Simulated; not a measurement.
Records of electronic-structure calculations.

```xyz
17
Lattice="5.231 0.000 0.000 1.744 4.932 0.000 0.000 0.000 25.733" Properties=species:S:1:pos:R:3 subject="Simulated STM of V(110)-(2x2)-As, longbridge site" method="plane-wave DFT, r2SCAN, built-in PAW; Tersoff-Hamann images (and 3 further levels or steps)" program="unnamed code" settings_of_one_run="cutoff 500 eV, 12×12×1 k-mesh, Fermi-Dirac occupations, smearing width 0.05 eV, surface V(110)-(2x2)-As, longbridge site, biases (-0.2, -0.7, -1.5, 0.2, 0.7, 1.5) V, heights (3, 5) Å, PAW set soft 2" cost="6 runs, 21 min in all on 4 threads of Intel Xeon Platinum 8488C (Sapphire Rapids), shared host (the runs of this entry)" notes="This run has no spin polarisation, although V can carry a moment. The program’s warnings: xc potential rough in thin density. The in-plane cell was held at the value typed in, not relaxed. The main runs have no spin polarisation; a magnetic state could lie lower and would change these results. Spin-orbit coupling is left out." work_function="5.30 eV" filled_states_sample_bias_minus_0p2_v_setpoint_the_mean_density_at_3_a="corrugation 1.1 Å, highest over As" filled_states_sample_bias_minus_0p2_v_setpoint_the_mean_density_at_5_a="corrugation 0.62 Å, highest over As" filled_states_sample_bias_minus_0p7_v_setpoint_the_mean_density_at_3_a="corrugation 1.1 Å, highest over As" filled_states_sample_bias_minus_0p7_v_setpoint_the_mean_density_at_5_a="corrugation 0.59 Å, highest over As" filled_states_sample_bias_minus_1p5_v_setpoint_the_mean_density_at_3_a="corrugation 1.1 Å, highest over As" filled_states_sample_bias_minus_1p5_v_setpoint_the_mean_density_at_5_a="corrugation 0.59 Å, highest over As" empty_states_sample_bias_plus_0p2_v_setpoint_the_mean_density_at_3_a="corrugation 1.3 Å, highest over As" empty_states_sample_bias_plus_0p2_v_setpoint_the_mean_density_at_5_a="corrugation 0.60 Å, highest over As" empty_states_sample_bias_plus_0p7_v_setpoint_the_mean_density_at_3_a="corrugation 1.0 Å, highest over As" empty_states_sample_bias_plus_0p7_v_setpoint_the_mean_density_at_5_a="corrugation 0.52 Å, highest over As" empty_states_sample_bias_plus_1p5_v_setpoint_the_mean_density_at_3_a="corrugation 1.2 Å, highest over As" empty_states_sample_bias_plus_1p5_v_setpoint_the_mean_density_at_5_a="corrugation 0.66 Å, highest over As"
V     0.000    0.000    8.500
V     0.872    2.466    8.500
V     2.615    0.000    8.500
V     3.487    2.466    8.500
V     1.744    1.233   10.635
V     2.615    3.699   10.635
V     4.359    1.233   10.635
V     5.231    3.699   10.635
V     0.000    0.000   12.685
V     0.872    2.466   12.706
V     2.615    0.000   12.706
V     3.487    2.466   12.658
V     1.678    1.187   14.756
V     2.661    3.634   14.640
V     4.314    1.297   14.640
V     5.296    3.745   14.756
As    0.000    0.000   16.460
```

[Logs are printed without paths, hosts, clocks, repeated set-up lines and the standing remarks that a program may print on its own settings, such as how far it seeks lower states.]

[Hosts, paths, dates, database ids (printed as entryN), source tags and the programs' standing remarks are cut or masked in the printed files.]
